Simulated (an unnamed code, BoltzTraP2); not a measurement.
**LuGaN2 (invented, CuAu-ordered zincblende type): band edges, effective masses and transport**

Aim: where do the bands of LuGaN2 (invented, CuAu-ordered zincblende type) have their extrema, how heavy are electrons and holes, and what Seebeck coefficient follows?

Calculated with the unnamed code; DFT PBEsol, scalar-relativistic, plane waves, PAW.

## Step 1: Starting point

The structure is tetragonal, space group P-4m2 (No. 115). The conventional cell has a = 3.662 Å, b = 3.662 Å, c = 5.179 Å, α = 90.00°, β = 90.00°, γ = 90.00°. Ga has 4 N at 2.24 Å nearest. Nearest to Lu lie 4 N at 2.24 Å. N has 2 Lu at 2.24 Å and 2 Ga at 2.24 Å nearest. Farther neighbours and most contacts between anions are not listed.

As a file:

```cif
data_structure
_symmetry_space_group_name_H-M 'P-4m2'
_symmetry_Int_Tables_number 115
_cell_length_a 3.6622
_cell_length_b 3.6622
_cell_length_c 5.1791
_cell_angle_alpha 90.000
_cell_angle_beta 90.000
_cell_angle_gamma 90.000
_cell_volume 69.46
loop_
_atom_site_label
_atom_site_type_symbol
_atom_site_symmetry_multiplicity
_atom_site_Wyckoff_symbol
_atom_site_fract_x
_atom_site_fract_y
_atom_site_fract_z
_atom_site_occupancy
Ga1 Ga 1 a 0.00000 0.00000 0.00000 1
Lu1 Lu 1 c 0.50000 0.50000 0.50000 1
N1 N 2 g 0.00000 0.50000 0.25000 1
```

## Step 2: A first look on a coarse mesh

A cheap first run: it tells metal from semiconductor and sets the mesh and the occupations of what follows.

Input file input.yaml:

```yaml
crystal:
  lattice:
    - [3.66215, 0.0, 0.0]
    - [0.0, 3.66215, 0.0]
    - [0.0, 0.0, 5.17906]
  atoms:
    - { symbol: Ga, position: [0.0, 0.0, 0.0] }
    - { symbol: Lu, position: [0.5, 0.5, 0.5] }
    - { symbol: "N", position: [0.0, 0.5, 0.25] }
    - { symbol: "N", position: [0.5, 0.0, 0.75] }
kpoints:
  mp_grid: { grid: [6, 6, 4] }
hamiltonian:
  xc: pbesol
scf:
  occupations: { method: gaussian, width: 0.1 }
output:
  forces: true
  stress: true
  eigenvalues: true
```

The run is started by

```
$ dft run input.yaml --threads 2 --pin off --max-ram 5120MiB --backend cpu --events-out ev --progress --plain --runs-dir out
```

Numbers of over 12 decimals in the logs are rounded to 6 here.

The program printed:

```text
Engine: dft, x86_64-unknown-linux-gnu
Pseudopotentials: kind: paw
Pseudopotential: Ga, paw, valence charge 13, recommended cutoff 420 eV (normal), Ga.paw
Pseudopotential: Lu, paw, valence charge 25, recommended cutoff 420 eV (normal), Lu.paw
Pseudopotential: N, paw, valence charge 5, recommended cutoff 420 eV (normal), N.paw
Functional definition: PBEsol
  exchange = pbesol_x
  correlation = pbesol_c
Crystal: 4 atoms, lattice volume = 69.458 Å³
Basis set: ecut = 420 eV, 1337 PW (Γ), exchange–correlation on 50×50×72 points (8 copies of the dense FFT grid, shifted against one another)
Bands: 29, of which v1, the nominal top of the filled ones, is band 24 counted from 1 (23 counted from 0)
Symmetry: 8 space group operations
Space group: P-4m2 (ITA 115), of the structure as read, at distance tolerance 4.1e-5 Å
k-points: 30 of 144 (time reversal used)
Non-local potential: Ga, projectors of the file, l = 0: 2, l = 1: 2, l = 2: 3, l = 3: 1
Non-local potential: Lu, projectors of the file, l = 0: 3, l = 1: 2, l = 2: 2, l = 3: 3
Non-local potential: N, projectors of the file, l = 0: 2, l = 1: 2, l = 2: 1
PAW form: soft (Blöchl's): semilocal exchange-correlation on the pseudo side does not see the compensation charge
PAW frozen core: Ga, regenerated for the run's functional, and the local potential with it (the file was generated under x = pbe(κ = 0.804, μ = 0.219515), c = pbe(β = 0.066725))
PAW frozen core: Lu, regenerated for the run's functional, and the local potential with it (the file was generated under x = pbe(κ = 0.804, μ = 0.219515), c = pbe(β = 0.066725))
PAW frozen core: N, regenerated for the run's functional, and the local potential with it (the file was generated under x = pbe(κ = 0.804, μ = 0.219515), c = pbe(β = 0.066725))
PAW one-centre angular grid: Ga, 590 points (default); XC on 64 Gauss nodes
PAW one-centre angular grid: Lu, 590 points (default); XC on 64 Gauss nodes
PAW one-centre angular grid: N, 110 points (default); XC on 64 Gauss nodes
Initial density: superposition of atomic densities (neutral atoms: chi_scale 0, normalization atom), corrected by the library's trained network
Initial wavefunctions: pseudopotential atomic-orbital guess
Functional: x = pbesol(κ = 0.804, μ = 0.123457), c = pbesol(β = 0.046)
SCF iter   1: F=—  HF=-19114.237703 eV  |F-HF|=—  |Δ(HF+E_count)|=         —  Δρ=1.22e-2  dr2=1.21e-1  ethr=1.77e-3  ⟨swp⟩=5.1  Hψ=4059  notcnv=0
preconditioner: auto → Resta (q_TF=auto, 2.565 Å⁻¹)  ε∞=6.2  [insulator: Δε(μ)=0.234 eV  Ē_g=13.202 eV  σ=0.100 eV  W_gap=0.90  n_scr=20 (ndim 8)  ℏωp=30.2 eV  f_vac=0.053  D(μ)=0.06/eV (n_scr^D=0)  ε∞_Penn≈6.2]
SCF iter   2: F=—  HF=-19114.207789 eV  |F-HF|=—  |Δ(HF+E_count)|=   2.99e-2  Δρ=1.89e-3  dr2=1.71e-3  ethr=2.51e-4  ⟨swp⟩=2.4  Hψ=1941  notcnv=0  defer=21
SCF iter   3: F=—  HF=-19114.207777 eV  |F-HF|=—  |Δ(HF+E_count)|=   1.21e-5  Δρ=9.94e-4  dr2=7.06e-4  ethr=3.56e-6  ⟨swp⟩=2.0  Hψ=1447  notcnv=0  defer=21
SCF iter   4: F=—  HF=-19114.207875 eV  |F-HF|=—  |Δ(HF+E_count)|=   9.78e-5  Δρ=5.38e-4  dr2=1.97e-4  ethr=1.47e-6  ⟨swp⟩=2.0  Hψ=1540  notcnv=0  defer=21
SCF iter   5: F=—  HF=-19114.207779 eV  |F-HF|=—  |Δ(HF+E_count)|=   9.55e-5  Δρ=1.82e-4  dr2=3.36e-5  ethr=4.11e-7  ⟨swp⟩=2.5  Hψ=1803  notcnv=0  defer=21
SCF iter   6: F=—  HF=-19114.207806 eV  |F-HF|=—  |Δ(HF+E_count)|=   2.66e-5  Δρ=1.31e-4  dr2=1.32e-5  ethr=7.00e-8  ⟨swp⟩=2.1  Hψ=1573  notcnv=0  defer=21
SCF iter   7: F=—  HF=-19114.207811 eV  |F-HF|=—  |Δ(HF+E_count)|=   5.29e-6  Δρ=5.63e-5  dr2=1.95e-6  ethr=2.75e-8  ⟨swp⟩=2.0  Hψ=1321  notcnv=0  defer=21
SCF iter   8: F=-19114.207811 eV  HF=-19114.207811 eV  |F-HF|=2.82e-8  |Δ(HF+E_count)|=   5.27e-8  Δρ=1.15e-5  dr2=8.26e-8  ethr=2.08e-10  ⟨swp⟩=10.8  Hψ=6369  notcnv=0
SCF 1 converged in 8 iterations: F = -19114.207811 eV  dr2 = 8.26e-8
  greatest PAW one-centre occupation: 0.998 electrons in one spin orbital (limit 2), on the Lu atom at site 1 (counted from 0), in its partial waves of l = 0
SCF converged after 8 iterations
Free energy (F): -19114.207811 eV
Harris-Foulkes:  -19114.207811 eV  (|F-HF|=2.82e-8)
Internal energy: -19114.207753 eV  (E = F + TS)
E sigma→0 (E₀):  -19114.207782 eV
Entropy (-TS):   -0.000058 eV (-0.015 meV/atom)
Fermi energy:    8.059148 eV
--- Per-component energies (eV) ---
  E_band       = -118.467682
  E_kinetic    = 782.487778
  E_local      = -9722.533723  (includes V_loc(G=0)·N_el)
  E_nonlocal   = 1101.541051
  E_hartree    = 4144.115670
  E_xc         = -399.072409
  E_vxc        = -461.235103  (∫ρ·V_xc dr)
  E_paw        = -9452.975809  (= ΣΔE_a)
  E_vpaw       = -106.957833  (= ΣTr[D̂ρ^β])
  E_aug_tail   = 0.000151  (compensation charges beyond the density's cutoff)
  E_ewald      = -5569.881805
  E_core_change = 2.111343  (= ΣΔE_core)
  E_smearing   = -0.000058  (= −TS)
  E_closure    = 0.000000  (closes the sum)
  Σ components = -19114.207811   (vs F -19114.207811, Δ=0.00e0)
--- Forces (eV/Å), atoms counted from 1 ---
  atom   1  Ga    -0.00000000     0.00000000     0.00000000
  atom   2  Lu    -0.00000000     0.00000000     0.00000000
  atom   3  N     -0.00000000     0.00000000    -1.01068478
  atom   4  N      0.00000000     0.00000000     1.01068478
  max |Σ_I F_I| component: 1.14e-16 eV/Å
--- Stress (GPa, compression-positive) ---
      -18.112467       0.000000       0.000000
        0.000000     -18.112467       0.000000
       -0.000000       0.000000     -19.725073
  P = ⅓ Tr σ = -18.6500 GPa (-186.500 kbar)
--- Band table (eV; the first three rows and the last of 30) ---
  k-point 0: bands = [... 20 lower, 7.0053, 7.0053, 7.1523, 7.1523, 8.2222, 10.8601, 13.0630, 14.6258, ... 1 higher]
  k-point 1: bands = [... 20 lower, 6.5853, 6.5853, 7.6288, 7.6288, 9.1514, 11.1332, 13.3845, 14.2855, ... 1 higher]
  k-point 2: bands = [... 20 lower, 6.3968, 6.3968, 7.8760, 7.8760, 10.5788, 10.9407, 13.3375, 13.5249, ... 1 higher]
  k-point 29: bands = [... 20 lower, 6.7310, 6.7818, 6.7818, 7.0936, 11.3336, 11.3336, 12.6502, 13.4604, ... 1 higher]
```

The job ended after 5 s (2 threads of AMD EPYC 7R43, shared host; peak memory 0.38 GiB).

A gap read on the k-mesh alone can miss the band edges.

This step gave:

| Property | Result |
| --- | --- |
| free energy | -19114.2078 eV |
| pressure | -18.65 GPa |
| energy per atom | -4778.5519 eV |
| volume per atom | 17.36 Å³ |
| VBM k | 0, 0, -0.5 |
| CBM k | 0, 0, 0 |
| gap on the ground-state mesh | 0.3463 eV |
| direct gap on the ground-state mesh | 1.070 eV |

Force by atom:

```tsv
atom	x (eV/Å)	y (eV/Å)	z (eV/Å)	size
Ga1	0.00	0.00	0.00	0.00
Lu2	0.00	0.00	0.00	0.00
N3	0.00	0.00	-1.01	1.01
N4	0.00	0.00	1.01	1.01
```

The cell starts stretched (-18.7 GPa), and the mesh shows a gap of 0.35 eV.

## Step 3: Rough relaxation

The start is far from rest, so a rough relaxation on the coarse mesh comes first.

input.yaml: that of step 2 with these lines changed.

```diff
@@ -20 +20,6 @@
   eigenvalues: true
+relax:
+  adjacent_minimum: "off"
+  f_tol: 0.05
+  max_steps: 80
+  cell: { stress_tol: 0.5 }
```

The program printed:

```text
[...]
Crystal: 4 atoms, lattice volume = 69.458 Å³
Basis set: ecut = 420 eV, 1337 PW (Γ), exchange–correlation on 50×50×72 points (8 copies of the dense FFT grid, shifted against one another)
Bands: 29, of which v1, the nominal top of the filled ones, is band 24 counted from 1 (23 counted from 0)
Symmetry: 8 space group operations
[...]
k-points: 30 of 144 (time reversal used)
[...]
SCF iter   1: F=—  HF=-19114.237703 eV  |F-HF|=—  |Δ(HF+E_count)|=         —  Δρ=1.22e-2  dr2=1.21e-1  ethr=1.77e-3  ⟨swp⟩=5.1  Hψ=4059  notcnv=0
[...]
SCF iter   8: F=-19114.207811 eV  HF=-19114.207811 eV  |F-HF|=2.82e-8  |Δ(HF+E_count)|=   5.27e-8  Δρ=1.15e-5  dr2=8.26e-8  ethr=2.08e-10  ⟨swp⟩=10.8  Hψ=6369  notcnv=0
SCF 1 converged in 8 iterations: F = -19114.207811 eV  dr2 = 8.26e-8
[...]
relax step   1: F+E_penalty+E_count = -19114.20781119 eV  Δ(F+E_penalty+E_count) = +0.000e0 eV  max|allowed force component| = 1.011e0 eV/Å  Δτ_max = 0.0000 Å  P = -18.650 GPa  Ω = 69.458 Å³  (8 SCF iters, dr2 threshold 1.00e-7 eV, accepted)
Crystal: 4 atoms, lattice volume = 60.702 Å³
Basis set: ecut = 420 eV, 1189 PW (Γ), exchange–correlation on 50×50×72 points (8 copies of the dense FFT grid, shifted against one another)
[...]
iter 1 solved again at ethr=6.73e-4 eV; its pass at ethr=3.10e-3 eV (dr2=3.23e-1 eV) is discarded
[...]
SCF iter  10: F=-19115.167644 eV  HF=-19115.167644 eV  |F-HF|=2.29e-8  |Δ(HF+E_count)|=   3.22e-7  Δρ=3.39e-6  dr2=7.94e-9  ethr=2.20e-10  ⟨swp⟩=8.0  Hψ=4721  notcnv=0
SCF 2 converged in 10 iterations: F = -19115.167644 eV  dr2 = 7.94e-9
relax step   2: F+E_penalty+E_count = -19115.16764428 eV  Δ(F+E_penalty+E_count) = -9.598e-1 eV  max|allowed force component| = 9.312e-1 eV/Å  Δτ_max = 0.0638 Å  P = -9.885 GPa  Ω = 60.702 Å³  energy of the carried Pulay correction = +1.933e-2 eV  (10 SCF iters, dr2 threshold 4.00e-7 eV, accepted)
Crystal: 4 atoms, lattice volume = 52.395 Å³
Basis set: ecut = 420 eV, 1055 PW (Γ), exchange–correlation on 50×50×72 points (8 copies of the dense FFT grid, shifted against one another)
[...]
SCF iter   9: F=-19115.329145 eV  HF=-19115.329145 eV  |F-HF|=1.28e-7  |Δ(HF+E_count)|=   3.15e-7  Δρ=1.16e-5  dr2=8.45e-8  ethr=7.48e-10  ⟨swp⟩=6.0  Hψ=4369  notcnv=0
SCF 3 converged in 9 iterations: F = -19115.329145 eV  dr2 = 8.45e-8
relax step   3: F+E_penalty+E_count = -19115.32914496 eV  Δ(F+E_penalty+E_count) = -1.615e-1 eV  max|allowed force component| = 9.413e-1 eV/Å  Δτ_max = 0.1341 Å  P = +8.319 GPa  Ω = 52.395 Å³  energy of the carried Pulay correction = +4.024e-2 eV  (9 SCF iters, dr2 threshold 4.00e-7 eV, accepted)
[...]
relax step   4: F+E_penalty+E_count = -19115.43346431 eV  Δ(F+E_penalty+E_count) = -1.043e-1 eV  max|allowed force component| = 1.628e-1 eV/Å  Δτ_max = 0.0645 Å  P = -1.388 GPa  Ω = 55.915 Å³  energy of the carried Pulay correction = +3.104e-2 eV  (9 SCF iters, dr2 threshold 4.00e-7 eV, accepted)
[...]
relax step   5: F+E_penalty+E_count = -19115.43925427 eV  Δ(F+E_penalty+E_count) = -5.790e-3 eV  max|allowed force component| = 2.428e-2 eV/Å  Δτ_max = 0.0115 Å  P = -0.159 GPa  Ω = 55.364 Å³  energy of the carried Pulay correction = +3.244e-2 eV  (7 SCF iters, dr2 threshold 4.00e-7 eV, accepted)
[...]
relax step   6: F+E_penalty+E_count = -19115.42594947 eV  Δ(F+E_penalty+E_count) = +1.330e-2 eV  max|allowed force component| = 2.395e-2 eV/Å  Δτ_max = 0.0000 Å  P = -0.522 GPa  Ω = 55.364 Å³  stress off target by 6.89e-1 GPa  SCF on the basis re-selected at this cell (its energy is not comparable with the rows above)  (7 SCF iters)
[...]
relax step   7: F+E_penalty+E_count = -19115.42689228 eV  Δ(F+E_penalty+E_count) = -9.428e-4 eV  max|allowed force component| = 4.197e-2 eV/Å  Δτ_max = 0.0025 Å  P = +0.184 GPa  Ω = 55.127 Å³  energy of the carried Pulay correction = +6.564e-4 eV  (6 SCF iters, dr2 threshold 4.00e-7 eV, accepted)
[...]
SCF iter   1: F=—  HF=-19115.426076 eV  |F-HF|=—  |Δ(HF+E_count)|=         —  Δρ=3.44e-5  dr2=1.46e-7  ethr=4.93e-7  ⟨swp⟩=4.0  Hψ=7402  notcnv=0
eigensolver tolerance schedule: the retry pair's looser diagonalisation over-reported the residual by 1618.72 of it (diagonalisation noise at 0.35 of the residual, at the tolerance the schedule requests for it); recorded, not acted on — ethr = c·dr2/N_el stays at c = 1.0e-1
[...]
SCF iter   2: F=—  HF=-19115.426109 eV  |F-HF|=—  |Δ(HF+E_count)|=   3.37e-5  Δρ=1.74e-5  dr2=4.98e-8  ethr=3.04e-10  ⟨swp⟩=3.6  Hψ=2525  notcnv=0
[...]
SCF iter   5: F=-19115.426109 eV  HF=-19115.426109 eV  |F-HF|=1.60e-10  |Δ(HF+E_count)|=   3.11e-9  Δρ=1.65e-6  dr2=1.05e-9  ethr=8.33e-12  ⟨swp⟩=7.5  Hψ=4853  notcnv=0
SCF 8 converged in 5 iterations: F = -19115.426109 eV  dr2 = 1.05e-9
relax step   8: F+E_penalty+E_count = -19115.42610944 eV  Δ(F+E_penalty+E_count) = +7.828e-4 eV  max|allowed force component| = 4.195e-2 eV/Å  Δτ_max = 0.0000 Å  P = +0.171 GPa  Ω = 55.127 Å³  stress off target by 1.99e-1 GPa  SCF on the basis re-selected at this cell (its energy is not comparable with the rows above)  (5 SCF iters)
[...]
SCF converged after 5 iterations
Free energy (F): -19115.426109 eV
[...]
Internal energy: -19115.426109 eV  (E = F + TS)
E sigma→0 (E₀):  -19115.426109 eV
Fermi energy:    11.919285 eV
[...]
--- Forces (eV/Å), atoms counted from 1 ---
  atom   1  Ga     0.00000000     0.00000000     0.00000000
  atom   2  Lu     0.00000000     0.00000000     0.00000000
  atom   3  N     -0.00000000    -0.00000000    -0.04195186
  atom   4  N     -0.00000000    -0.00000000     0.04195186
  max |Σ_I F_I| component: 1.11e-16 eV/Å
--- Stress (GPa, compression-positive) ---
        0.156897      -0.000000      -0.000000
       -0.000000       0.156897       0.000000
       -0.000000       0.000000       0.198842
  P = ⅓ Tr σ = 0.1709 GPa (1.709 kbar)
--- Band table (eV; the first three rows and the last of 30) ---
  k-point 0: bands = [... 20 lower, 9.7683, 10.0828, 10.3742, 10.3742, 12.4278, 13.5734, 16.8155, 18.6859, ... 1 higher]
  k-point 1: bands = [... 20 lower, 9.3586, 9.5063, 10.9261, 10.9261, 13.5126, 14.2937, 16.9768, 18.7017, ... 1 higher]
  k-point 2: bands = [... 20 lower, 9.1550, 9.1550, 11.2848, 11.2848, 15.0092, 15.4767, 16.3450, 17.3404, ... 1 higher]
  k-point 29: bands = [... 20 lower, 9.8030, 9.8030, 10.0222, 10.0553, 14.8096, 14.8096, 16.4942, 19.0033, ... 1 higher]
--- Relaxed structure (6 steps of the walk, 6 accepted, 2 SCFs on fresh bases) ---
  F+E_penalty+E_count = -19115.42610944 eV   max|allowed force component| = 4.195e-2 eV/Å   (the final SCF, on the basis selected at the relaxed cell)
  cell:  # Å, volume = 55.1271 Å³
    - [3.400893, 0, 0]
    - [0, 3.400893, 0.0]
    - [0, 0.0, 4.766274]
  atoms:
    - { symbol: Ga, position: [0, 0, 0] }
    - { symbol: Lu, position: [0.5, 0.5, 0.5] }
    - { symbol: N, position: [0, 0.5, 0.222489] }
    - { symbol: N, position: [0.5, 0, 0.777511] }
```

The job ended after 45 s (2 threads; peak memory 0.4 GiB).

Step by step:

```tsv
step	energy less that of the first step (eV)	largest force component (eV/Å)	pressure (GPa)	volume (Å³)
1	0.0000	1.0107	-18.65	69.46
2	-0.9598	0.9312	-9.88	60.70
3	-1.1213	0.9413	8.32	52.39
4	-1.2257	0.1628	-1.39	55.91
5	-1.2314	0.0243	-0.16	55.36
6*	-1.2181	0.0239	-0.52	55.36
7	-1.2191	0.0420	0.18	55.13
8*	-1.2183	0.0420	0.17	55.13
```

Relaxation steps marked * repeat the geometry before them on a plane-wave basis chosen anew for their cell, so energy and pressure can jump there.

Forces are held to the 8 operations that the run works with; a distortion that breaks them can't arise in this run.

```tsv
conventional cell, symmetrised	before	after	change
a (Å)	3.662	3.401	-7.1 %
b (Å)	3.662	3.401	-7.1 %
c (Å)	5.179	4.766	-8.0 %
volume (Å³/atom)	17.36	13.78	-20.6 %
```

The atoms that moved most (Å, as changes of fractional coordinates times the final cell):

```tsv
atom	dx	dy	dz	length
N3	0.000	0.000	-0.131	0.131
N4	0.000	0.000	0.131	0.131
```

Final coordinates:

```
Ga Lu N
1.0
     3.40089    0.00000    0.00000
     0.00000    3.40089    0.00000
     0.00000    0.00000    4.76627
Ga Lu N
1 1 2
Direct
  0.00000 0.00000 0.00000
  0.50000 0.50000 0.50000
  0.00000 0.50000 0.22249
  0.50000 0.00000 0.77751
```

This step gave:

| Property | Result |
| --- | --- |
| free energy | -19115.4261 eV |
| pressure | 0.1709 GPa |
| energy per atom | -4778.8565 eV |
| volume per atom | 13.78 Å³ |
| VBM k | -0.5, -0.5, 0 |
| gap on the ground-state mesh | 1.017 eV |
| direct gap on the ground-state mesh | 2.054 eV |

The relaxation ends with a largest force component of 0.042 eV/Å and a pressure of 0.17 GPa.

(Continued in part 2 of 3.)

[Launcher and loader lines and one remark on files are left out of these logs.]

[Logs are printed without paths, hosts, clocks, repeated set-up lines and the standing remarks that a program may print on its own settings, such as how far it seeks lower states.]

[Hosts, paths, dates, database ids (printed as entryN), source tags and the programs' standing remarks are cut or masked in the printed files.]
